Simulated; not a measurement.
# K (Im-3m, 1 atom in the cell): converging a phonon calculation, part 2 of 3

How do the frequencies of K (Im-3m, 1 atom in the cell) move with q mesh, k mesh and cutoff?

DFT PBE, scalar-relativistic, plane waves, PAW.

So far, highest frequency on the path or at a solved wavevector (cm⁻¹): step 3 (phonons on a q mesh) 76.3; step 4 (q mesh 2×2×2) 76.3. The relaxed cell has a = 5.282 Å (conventional setting).

The database entry behind the starting cell lists a temperature near 5 K, so it need not match the best structure at ambient conditions.

### 7. Comparing the runs

Times are for 4 threads of Arm Neoverse V2, shared host. The series side by side:

```
no.  q mesh    k-mesh  mean frequency (cm⁻¹)  zero-point energy per atom (meV)  lowest frequency on the path (cm⁻¹)     time  memory (GiB)
  1   2×2×2  12×12×12                   49.8                              9.26                                    0     13 s          0.92
  2   3×3×3  12×12×12                     50                               9.3                                    0     34 s           1.5
  3   6×6×6  12×12×12                   50.1                              9.31                                    0  3.9 min           2.4
```

The runs together. Phonon density of states against wavenumber; read off at these points; values in 1/cm⁻¹/cell:

```
wavenumber (cm⁻¹)  2×2×2, 12×12×12  3×3×3, 12×12×12  6×6×6, 12×12×12
             2.50           4.0e-4           3.9e-4           4.0e-4
             5.00           7.6e-4           8.6e-4           7.5e-4
             7.50          0.00183          0.00204          0.00177
            10.00          0.00447          0.00479          0.00420
            12.50          0.00845          0.00854          0.00799
            15.00           0.0138           0.0129           0.0134
            17.50           0.0237           0.0205           0.0236
            20.00           0.0268           0.0268           0.0268
            22.50           0.0312           0.0308           0.0313
            25.00           0.0350           0.0353           0.0357
            27.50           0.0394           0.0397           0.0406
            30.00           0.0441           0.0451           0.0461
            32.50           0.0501           0.0518           0.0532
            35.00           0.0418           0.0415           0.0415
            37.50           0.0384           0.0383           0.0367
            40.00           0.0372           0.0372           0.0366
            42.50           0.0384           0.0382           0.0371
            45.00           0.0415           0.0414           0.0394
            47.50           0.0486           0.0491           0.0445
            50.00           0.0667           0.0630           0.0585
            50.50           0.0684           0.0622           0.0611
            52.50           0.0626           0.0584           0.0584
            55.00           0.0529           0.0544           0.0561
            57.50           0.0468           0.0491           0.0535
            60.00           0.0455           0.0462           0.0469
            62.50           0.0452           0.0455           0.0460
            65.00           0.0523           0.0485           0.0478
            67.50           0.0679           0.0570           0.0574
            70.00           0.0942           0.0911           0.0985
            71.50            0.106            0.125            0.129
            72.50            0.117            0.104            0.122
            75.00           0.0372           0.0469           0.0457
```

The runs together, line C_V. The C_V by temperature; values in J/mol-atom/K:

```
temperature (K)  2×2×2, 12×12×12  3×3×3, 12×12×12  6×6×6, 12×12×12
              0                0                0                0
             50             20.8             20.8             20.8
            100             23.8             23.8             23.8
            150             24.4             24.4             24.4
            200             24.6             24.6             24.6
            250             24.7             24.7             24.7
            300             24.8             24.8             24.8
            350             24.8             24.8             24.8
            400             24.9             24.9             24.9
            450             24.9             24.9             24.9
            500             24.9             24.9             24.9
            550             24.9             24.9             24.9
            600             24.9             24.9             24.9
            650             24.9             24.9             24.9
            700             24.9             24.9             24.9
            750             24.9             24.9             24.9
            800             24.9             24.9             24.9
            850             24.9             24.9             24.9
            900             24.9             24.9             24.9
            950             24.9             24.9             24.9
           1000             24.9             24.9             24.9
```

### 8. Another k mesh, k-mesh 4×4×4, q mesh 2×2×2

The k mesh is changed to 4×4×4 on a small fixed q mesh, to find the coarsest that serves.

The input, input.yaml:

```yaml
crystal:
  lattice:
    - [-2.6409252701, 2.6409252701, 2.6409252701]
    - [2.6409252701, -2.6409252701, 2.6409252701]
    - [2.6409252701, 2.6409252701, -2.6409252701]
  atoms:
    - { symbol: K, position: [0.0, 0.0, 0.0] }
kpoints:
  mp_grid: { grid: [4, 4, 4] }
hamiltonian:
  xc: pbe
scf:
  occupations: { method: methfessel_paxton, width: 0.15 }
output:
  eigenvalues: true
phonons:
  method: dfpt
  qmesh: [2, 2, 2]
  temperatures: { t_max: 1000, t_step: 50 }
  qpath:
    path:
      - [[0.0, 0.0, 0.0], [0.5, -0.5, 0.5], [0.0, 0.0, 0.5], [0.0, 0.0, 0.0], [0.25, 0.25, 0.25], [0.5, -0.5, 0.5]]
      - [[0.25, 0.25, 0.25], [0.0, 0.0, 0.5]]
    npoints: 10
```

Launch:

```
$ dft run input.yaml --threads 4 --pin off --max-ram 7168MiB --backend cpu --events-out ev --progress --plain --runs-dir out
```

Numbers of over 12 decimals in the logs are rounded to 6 here.

The program printed:

```text
[...]
Crystal: 1 atoms, lattice volume = 73.676 Å³
Basis set: ecut = 420 eV, 1433 PW (Γ), exchange–correlation on 64×64×64 points (8 copies of the dense FFT grid, shifted against one another)
Bands: 9, of which v1, the nominal top of the filled ones, is band 5 counted from 1 (4 counted from 0)
Symmetry: 48 space group operations
k-points: 8 of 64
[...]
SCF iter   1: F=—  HF=-1537.720846 eV  |F-HF|=—  |Δ(HF+E_count)|=         —  Δρ=3.33e-4  dr2=4.19e-5  ethr=1.77e-3  ⟨swp⟩=4.8  Hψ=498  notcnv=0
[...]
SCF iter   8: F=-1537.720753 eV  HF=-1537.720753 eV  |F-HF|=3.18e-12  |Δ(HF+E_count)|=  9.09e-11  S|Δr|=    0.00e0  Δρ=8.20e-8  dr2=4.15e-12  ethr=1.00e-12  ⟨swp⟩=4.6  Hψ=357  notcnv=0
SCF 1 converged in 8 iterations: F = -1537.720753 eV  dr2 = 4.15e-12
[...]
SCF converged after 8 iterations
[...]
Free energy (F): -1537.720753 eV
[...]
Internal energy: -1537.705004 eV  (E = F + TS)
E sigma→0 (E₀):  -1537.716815 eV
Entropy (-TS):   -0.015749 eV (-15.749 meV/atom)
Fermi energy:    1.726919 eV
[...]
--- Band table (eV; the first three rows and the last of 8) ---
[...]
ASR residual: 1.215e-4 → 0.000e0 eV/Å²; symmetrization residual: 1.516e-13 eV/Å²
  ASR residual per site (eV/Å²): 1.21e-4
  Γ frequencies (cm⁻¹): 0.00 0.00 0.00
--- Phonons (arbitrary-q DFPT): 3 irreducible q on the 2×2×2 mesh ---
[...]
interpolated dispersion: 62 rows × 3 modes
[...]
```

Wall time 1.8 s (4 threads of Arm Neoverse V2, shared host); peak memory 0.4 GiB.

The run finished; it serves as a test, and its numbers are not taken as the result.

### 9. Another k mesh, k-mesh 6×6×6, q mesh 2×2×2

The k mesh is changed to 6×6×6 on a small fixed q mesh, to find the coarsest that serves.

Changes to input.yaml since step 8:

```diff
@@ -8,3 +8,3 @@
 kpoints:
-  mp_grid: { grid: [4, 4, 4] }
+  mp_grid: { grid: [6, 6, 6] }
 hamiltonian:
```

The program printed:

```text
[...]
Crystal: 1 atoms, lattice volume = 73.676 Å³
Basis set: ecut = 420 eV, 1433 PW (Γ), exchange–correlation on 64×64×64 points (8 copies of the dense FFT grid, shifted against one another)
Bands: 9, of which v1, the nominal top of the filled ones, is band 5 counted from 1 (4 counted from 0)
Symmetry: 48 space group operations
k-points: 16 of 216
[...]
SCF iter   1: F=—  HF=-1537.766465 eV  |F-HF|=—  |Δ(HF+E_count)|=         —  Δρ=3.18e-4  dr2=4.03e-5  ethr=1.77e-3  ⟨swp⟩=5.0  Hψ=1005  notcnv=0
[...]
SCF iter   8: F=-1537.766428 eV  HF=-1537.766428 eV  |F-HF|=1.14e-12  |Δ(HF+E_count)|=  5.21e-11  S|Δr|=    0.00e0  Δρ=4.75e-8  dr2=1.47e-12  ethr=1.00e-12  ⟨swp⟩=4.4  Hψ=642  notcnv=0
SCF 1 converged in 8 iterations: F = -1537.766428 eV  dr2 = 1.47e-12
[...]
SCF converged after 8 iterations
[...]
Free energy (F): -1537.766428 eV
[...]
Internal energy: -1537.757797 eV  (E = F + TS)
E sigma→0 (E₀):  -1537.764271 eV
Entropy (-TS):   -0.008631 eV (-8.631 meV/atom)
Fermi energy:    1.774502 eV
[...]
--- Band table (eV; the first three rows and the last of 16) ---
[...]
ASR residual: 6.900e-5 → 0.000e0 eV/Å²; symmetrization residual: 1.256e-13 eV/Å²
  ASR residual per site (eV/Å²): 6.90e-5
  Γ frequencies (cm⁻¹): 0.00 0.00 0.00
--- Phonons (arbitrary-q DFPT): 3 irreducible q on the 2×2×2 mesh ---
[...]
interpolated dispersion: 62 rows × 3 modes
[...]
```

The job ended after 2.9 s (4 threads; peak memory 0.49 GiB).

The run finished; it serves as a test, and its numbers are not taken as the result.

### 10. Another k mesh, k-mesh 8×8×8, q mesh 2×2×2

The k mesh is changed to 8×8×8 on a small fixed q mesh, to find the coarsest that serves.

Changes to input.yaml since step 9:

```diff
@@ -8,3 +8,3 @@
 kpoints:
-  mp_grid: { grid: [6, 6, 6] }
+  mp_grid: { grid: [8, 8, 8] }
 hamiltonian:
```

The program printed:

```text
[...]
Crystal: 1 atoms, lattice volume = 73.676 Å³
Basis set: ecut = 420 eV, 1433 PW (Γ), exchange–correlation on 64×64×64 points (8 copies of the dense FFT grid, shifted against one another)
Bands: 9, of which v1, the nominal top of the filled ones, is band 5 counted from 1 (4 counted from 0)
Symmetry: 48 space group operations
k-points: 29 of 512
[...]
E sigma→0 (E₀):  -1537.777156 eV
Entropy (-TS):   -0.002452 eV (-2.452 meV/atom)
Fermi energy:    1.793030 eV
[...]
--- Band table (eV; the first three rows and the last of 29) ---
[...]
ASR residual: 5.957e-5 → 0.000e0 eV/Å²; symmetrization residual: 2.274e-13 eV/Å²
  ASR residual per site (eV/Å²): 5.96e-5
  Γ frequencies (cm⁻¹): 0.00 0.00 0.00
--- Phonons (arbitrary-q DFPT): 3 irreducible q on the 2×2×2 mesh ---
[...]
interpolated dispersion: 62 rows × 3 modes
[...]
[key lines of the parts left out:]
SCF converged after 8 iterations
Free energy (F): -1537.777769 eV
```

The job ended after 5 s (4 threads; peak memory 0.56 GiB; 18 s of CPU time).

Frequencies (cm⁻¹) solved at each irreducible wavevector; negative means imaginary. Frequencies by wavevector, by row:

```
q in reciprocal lattice units  star  mode 1  mode 2  mode 3
                        0 0 0     1       0       0       0
                     0 0 -0.5     6    15.7    49.6    75.6
               -0.5 -0.5 -0.5     1    72.3    72.3    72.3
```

Against step 4 (now k-mesh 8×8×8), the highest frequency on the path or at a solved wavevector goes from 76.3 to 75.6 cm⁻¹ and the lowest mode on the q mesh (acoustic modes at Γ apart) goes from 16.0 cm⁻¹ to 15.7 cm⁻¹. The highest frequency on the path or at a solved wavevector moves by under 1 % between these two settings.

### 11. Another k mesh, q mesh 2×2×2

The k mesh is changed to 12×12×12 on a small fixed q mesh, to find the coarsest that serves.

Changes to input.yaml since step 10:

```diff
@@ -8,3 +8,3 @@
 kpoints:
-  mp_grid: { grid: [8, 8, 8] }
+  mp_grid: { grid: [12, 12, 12] }
 hamiltonian:
```

The program printed:

```text
[...]
Crystal: 1 atoms, lattice volume = 73.676 Å³
Basis set: ecut = 420 eV, 1433 PW (Γ), exchange–correlation on 64×64×64 points (8 copies of the dense FFT grid, shifted against one another)
Bands: 9, of which v1, the nominal top of the filled ones, is band 5 counted from 1 (4 counted from 0)
Symmetry: 48 space group operations
k-points: 72 of 1728
[...]
E sigma→0 (E₀):  -1537.782721 eV
Entropy (-TS):   -0.001205 eV (-1.205 meV/atom)
Fermi energy:    1.739196 eV
[...]
--- Band table (eV; the first three rows and the last of 72) ---
[...]
ASR residual: 7.069e-5 → 0.000e0 eV/Å²; symmetrization residual: 4.358e-13 eV/Å²
  ASR residual per site (eV/Å²): 7.07e-5
  Γ frequencies (cm⁻¹): 0.00 0.00 0.00
--- Phonons (arbitrary-q DFPT): 3 irreducible q on the 2×2×2 mesh ---
[...]
interpolated dispersion: 62 rows × 3 modes
[...]
[key lines of the parts left out:]
SCF converged after 9 iterations
Free energy (F): -1537.783022 eV
```

Elapsed: 13 s, on 4 threads; peak memory 0.92 GiB.

### 12. Another k mesh, k-mesh 18×18×18, q mesh 2×2×2

The k mesh is changed to 18×18×18 on a small fixed q mesh, to find the coarsest that serves.

Changes to input.yaml since step 11:

```diff
@@ -8,3 +8,3 @@
 kpoints:
-  mp_grid: { grid: [12, 12, 12] }
+  mp_grid: { grid: [18, 18, 18] }
 hamiltonian:
```

The program printed:

```text
[...]
Crystal: 1 atoms, lattice volume = 73.676 Å³
Basis set: ecut = 420 eV, 1433 PW (Γ), exchange–correlation on 64×64×64 points (8 copies of the dense FFT grid, shifted against one another)
Bands: 9, of which v1, the nominal top of the filled ones, is band 5 counted from 1 (4 counted from 0)
Symmetry: 48 space group operations
k-points: 195 of 5832
[...]
E sigma→0 (E₀):  -1537.784154 eV
Entropy (-TS):   0.000201 eV (0.201 meV/atom)
Fermi energy:    1.761633 eV
[...]
--- Band table (eV; the first three rows and the last of 195) ---
[...]
ASR residual: 8.046e-5 → 0.000e0 eV/Å²; symmetrization residual: 7.081e-14 eV/Å²
  ASR residual per site (eV/Å²): 8.05e-5
  Γ frequencies (cm⁻¹): 0.00 0.00 0.00
--- Phonons (arbitrary-q DFPT): 3 irreducible q on the 2×2×2 mesh ---
[...]
interpolated dispersion: 62 rows × 3 modes
[...]
[key lines of the parts left out:]
SCF converged after 9 iterations
Free energy (F): -1537.784104 eV
```

Elapsed: 37 s, on 4 threads; peak memory 2.2 GiB; 2.4 min of CPU time.

Frequencies (cm⁻¹) solved at each irreducible wavevector; negative means imaginary. Frequencies by wavevector, by row:

```
q in reciprocal lattice units  star  mode 1  mode 2  mode 3
                        0 0 0     1       0       0       0
                     0 0 -0.5     6    16.1    49.7    76.8
               -0.5 -0.5 -0.5     1    72.7    72.7    72.7
```

Against step 4 (now k-mesh 18×18×18), the highest frequency on the path or at a solved wavevector goes from 76.3 to 76.8 cm⁻¹ and the Debye temperature (second moment) goes from 98 K to 99 K. The highest frequency on the path or at a solved wavevector moves by under 1 % between these two settings.

### 13. The series together

Times are for 4 threads of Arm Neoverse V2, shared host. Results by setting:

```
no.    k-mesh  lowest mode on the q mesh (acoustic modes at Γ apart) (cm⁻¹)  highest frequency on the path or at a solved wavevector (cm⁻¹)  time  memory (GiB)
  1     8×8×8                                                         15.66                                                            75.6   5 s          0.56
  2  12×12×12                                                         16.04                                                            76.3  13 s          0.92
  3  18×18×18                                                         16.11                                                            76.8  37 s           2.2
```

The runs together. The phonon density of states by wavenumber; read off at these points; values in 1/cm⁻¹/cell:

```
wavenumber (cm⁻¹)    8×8×8  12×12×12  18×18×18
              0.5   3.0e-5    2.0e-5    2.0e-5
              2.5   4.0e-4    4.0e-4    4.0e-4
              4.5   6.3e-4    6.1e-4    6.0e-4
              6.5  0.00136   0.00131    0.0013
              8.5   0.0027   0.00259   0.00256
             10.5  0.00539   0.00515   0.00508
             12.5  0.00887   0.00845   0.00835
             14.5   0.0132    0.0126    0.0124
             16.5   0.0208    0.0194    0.0191
             18.5   0.0256    0.0256    0.0255
             20.5   0.0278    0.0274    0.0273
             22.5   0.0315    0.0312    0.0310
             24.5   0.0345    0.0342    0.0340
             26.5   0.0379    0.0376    0.0374
             28.5   0.0419    0.0415    0.0414
             30.5   0.0451    0.0448    0.0447
             32.5   0.0504    0.0501    0.0500
             34.5   0.0427    0.0437    0.0440
             36.5   0.0390    0.0391    0.0391
             39.5   0.0372    0.0374    0.0374
             41.5   0.0378    0.0376    0.0375
             43.5   0.0394    0.0392    0.0391
             45.5   0.0430    0.0424    0.0421
             47.5   0.0494    0.0486    0.0481
             49.5   0.0668    0.0649    0.0636
             50.5   0.0697    0.0684    0.0678
             51.5   0.0651    0.0642    0.0638
             53.5   0.0589    0.0584    0.0578
             55.5    0.051    0.0512    0.0513
             57.5   0.0472    0.0468    0.0468
             59.5   0.0463    0.0458    0.0455
             61.5   0.0458    0.0449    0.0444
             63.5   0.0494    0.0470    0.0455
             65.5   0.0566    0.0540    0.0524
             67.5   0.0792    0.0679    0.0631
             69.5   0.0942    0.0931    0.0911
             71.5    0.113     0.106     0.103
             73.5   0.0610    0.0735    0.0810
             75.5  0.00511    0.0258    0.0355
```

The runs together, line C_V. Table of C_V by temperature; values in J/mol-atom/K:

```
temperature (K)  8×8×8  12×12×12 = 18×18×18
              0      0                    0
             50   20.8                 20.8
            100   23.8                 23.8
            150   24.4                 24.4
            200   24.6                 24.6
            250   24.8                 24.7
            300   24.8                 24.8
            350   24.8                 24.8
            400   24.9                 24.9
            450   24.9                 24.9
            500   24.9                 24.9
            550   24.9                 24.9
            600   24.9                 24.9
            650   24.9                 24.9
            700   24.9                 24.9
            750   24.9                 24.9
            800   24.9                 24.9
            850   24.9                 24.9
            900   24.9                 24.9
            950   24.9                 24.9
           1000   24.9                 24.9
```

### 14. Another cutoff, cutoff 170 eV, q mesh 2×2×2

The cutoff is set to 170 eV on a small fixed q mesh.

Changes to input.yaml since step 12:

```diff
@@ -8,3 +8,3 @@
 kpoints:
-  mp_grid: { grid: [18, 18, 18] }
+  mp_grid: { grid: [12, 12, 12] }
 hamiltonian:
@@ -24 +24,3 @@
     npoints: 10
+basis:
+  ecutwfc: 170
```

The program printed:

```text
Warning: basis.ecutwfc = 170 eV is below the records' recommended 420 eV, and the density's cutoff is lower with it unless basis.ecutrho_ratio is high enough to keep the records' density cutoff: compare with a run at a higher cutoff
[...]
Crystal: 1 atoms, lattice volume = 73.676 Å³
Basis set: ecut = 170 eV, 369 PW (Γ), exchange–correlation on 40×40×40 points (8 copies of the dense FFT grid, shifted against one another)
Bands: 9, of which v1, the nominal top of the filled ones, is band 5 counted from 1 (4 counted from 0)
Symmetry: 48 space group operations
k-points: 72 of 1728
[...]
SCF iter   1: F=—  HF=-1535.291155 eV  |F-HF|=—  |Δ(HF+E_count)|=         —  Δρ=2.93e-2  dr2=2.63e-1  ethr=1.77e-3  ⟨swp⟩=5.0  Hψ=4593  notcnv=0
[...]
SCF iter   9: F=-1535.184234 eV  HF=-1535.184234 eV  |F-HF|=2.50e-12  |Δ(HF+E_count)|=  1.44e-10  S|Δr|=    0.00e0  Δρ=3.52e-8  dr2=1.11e-12  ethr=1.00e-12  ⟨swp⟩=5.5  Hψ=2281  notcnv=0
SCF 1 converged in 9 iterations: F = -1535.184234 eV  dr2 = 1.11e-12
[...]
SCF converged after 9 iterations
[...]
Free energy (F): -1535.184234 eV
[...]
Internal energy: -1535.182976 eV  (E = F + TS)
E sigma→0 (E₀):  -1535.183920 eV
Entropy (-TS):   -0.001258 eV (-1.258 meV/atom)
Fermi energy:    1.791717 eV
[...]
--- Band table (eV; the first three rows and the last of 72) ---
[...]
ASR residual: 1.010e-5 → 0.000e0 eV/Å²; symmetrization residual: 1.303e-14 eV/Å²
  ASR residual per site (eV/Å²): 1.01e-5
  Γ frequencies (cm⁻¹): 0.00 0.00 0.00
--- Phonons (arbitrary-q DFPT): 3 irreducible q on the 2×2×2 mesh ---
[...]
interpolated dispersion: 62 rows × 3 modes
[...]
zero-point energy: 0.007561 eV/cell   skipped modes (ω ≤ 0): 57, of them read as no rigid motion or as one in doubt: 54 (2.953e-1 modes/cell left out, lowest -25.58 cm⁻¹)   left out of the sums: 9.86e-2 of the cell's modes: C_V's classical limit lies that fraction below 3 k_B per atom; for a crystal, a wire or a layer, F and S can be off by more, and a phonons.interpolated_qmesh denser along its periods is the remedy for the sampling
```

It took 3.9 s on 4 threads; peak memory 0.45 GiB; 14 s of CPU time.

The run finished; it serves as a test, and its numbers are not taken as the result.

(Part 2 of 3 ends here.)

[Logs are printed without paths, hosts, clocks, repeated set-up lines and the standing remarks that a program may print on its own settings, such as how far it seeks lower states.]

[Hosts, paths, dates, database ids (printed as entryN), source tags and the programs' standing remarks are cut or masked in the printed files.]
